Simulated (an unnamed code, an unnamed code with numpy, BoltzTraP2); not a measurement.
# LaP (invented, zincblende type): Seebeck coefficient, 600 K against p-type doping, fitted and tested on a withheld row

System: LaP (invented, zincblende type), 1 La and 1 P in the cell, space group F-43m. Cell as run: a = 4.684, b = 4.684, c = 4.684 Å, angles 60.0, 60.0, 60.0°, 2 atoms. From the study “Carriers in LaP (invented, zincblende type)”.

Method: DFT PBE, scalar-relativistic, plane waves, PAW (unnamed code). Settings shared by all rows: cutoff 420 eV. A second conduction valley lies only 0.001 eV higher, about kT at 300 K or less and within the error of the functional, so it shares the electrons and the place of the minimum is not settled. Semilocal functionals usually give gaps that are too small, and light masses that are too light along with them. Spin–orbit coupling is left out, which can shift and split bands of the heavier elements. The structure was built on a prototype and is not known to exist; its stability against other structures was not tested.

Boltzmann transport in rigid bands with a constant relaxation time, without phonon drag. Mean of the diagonal.

Results; the value marked ? is withheld:

```csv
p-type doping (cm⁻³),"Seebeck coefficient, 600 K (μV/K)"
1.000e17,991.9
1.000e18,793.5
3.000e18,698.9
1.000e19,595.1
3.000e19,500.4
1.000e20,?
3.000e20,302.0
1.000e21,198.7
```

**Question.** Choose a law, fit it, and give the withheld Seebeck coefficient, 600 K (p-type doping = 1.000e20 cm⁻³).

**Law.** For a non-degenerate semiconductor the Seebeck coefficient moves by (k/e) ln 10 = 198 μV/K for each decade of carriers, a straight line in log10 n. Only rows with |S| over 200 μV/K (a picked bound, near the onset of degeneracy) and past any maximum of |S| are used. In symbols, S = c0 + c1 log10 n, with Seebeck coefficient, 600 K in μV/K.

**Fit.** Least squares on 6 rows: the means are 18.7385 for log10 n and 646.967 for the value; the sums about the means are Sxx = 7.27229 and Sxy = -1442.99. So c1 = Sxy/Sxx = -198.423 and c0 = 646.967 − c1 × 18.7385 = 4365.11.

```csv
p-type doping (cm⁻³),log10 n,computed,fit,computed − fit
1.000e17,17,991.9,991.92,-0.02
1.000e18,18,793.5,793.50,0.00
3.000e18,18.477,698.9,698.85,0.05
1.000e19,19,595.1,595.07,0.03
3.000e19,19.477,500.4,500.43,-0.03
3.000e20,20.477,302.0,302.00,0.00
```

The slope is -198 μV/K a decade, 100 % of the non-degenerate 198.

**Prediction.** At p-type doping = 1.000e20 cm⁻³, log10 n = 20, so the law predicts 396.65 μV/K. The computed value is 396.7 μV/K, within one unit of its last digit of the prediction. The row lies between fitted rows, so this is an interpolation. The miss is of the size of the rounding of the printed values.

Measured cost of this study's runs, whether or not they are used above (unnamed code, PBE, LaP, 2 atoms, cutoff 420 eV), all on 2 threads of Arm Neoverse V2, shared host:

| run | k-mesh | dense mesh | runs | wall time |
| --- | --- | --- | --- | --- |
| SCF | 4×4×4 | – | 1 | 0.75 s |
| cell relaxation | 6×6×6 | – | 1 | 8.6 s |
| cell relaxation | 8×8×8 | – | 2 | 4.1 s each |
| SCF, dense-mesh levels and bands, from a saved state | 8×8×8 | 18×18×18 | 1 | 9.5 s |
| SCF and states at listed k-points, from a saved state | 8×8×8 | – | 3 | 4.6 to 9.7 s each |

[Launcher and loader lines and one remark on files are left out of these logs.]

[Logs are printed without paths, hosts, clocks, repeated set-up lines and the standing remarks that a program may print on its own settings, such as how far it seeks lower states.]

[Hosts, paths, dates, database ids (printed as entryN), source tags and the programs' standing remarks are cut or masked in the printed files.]
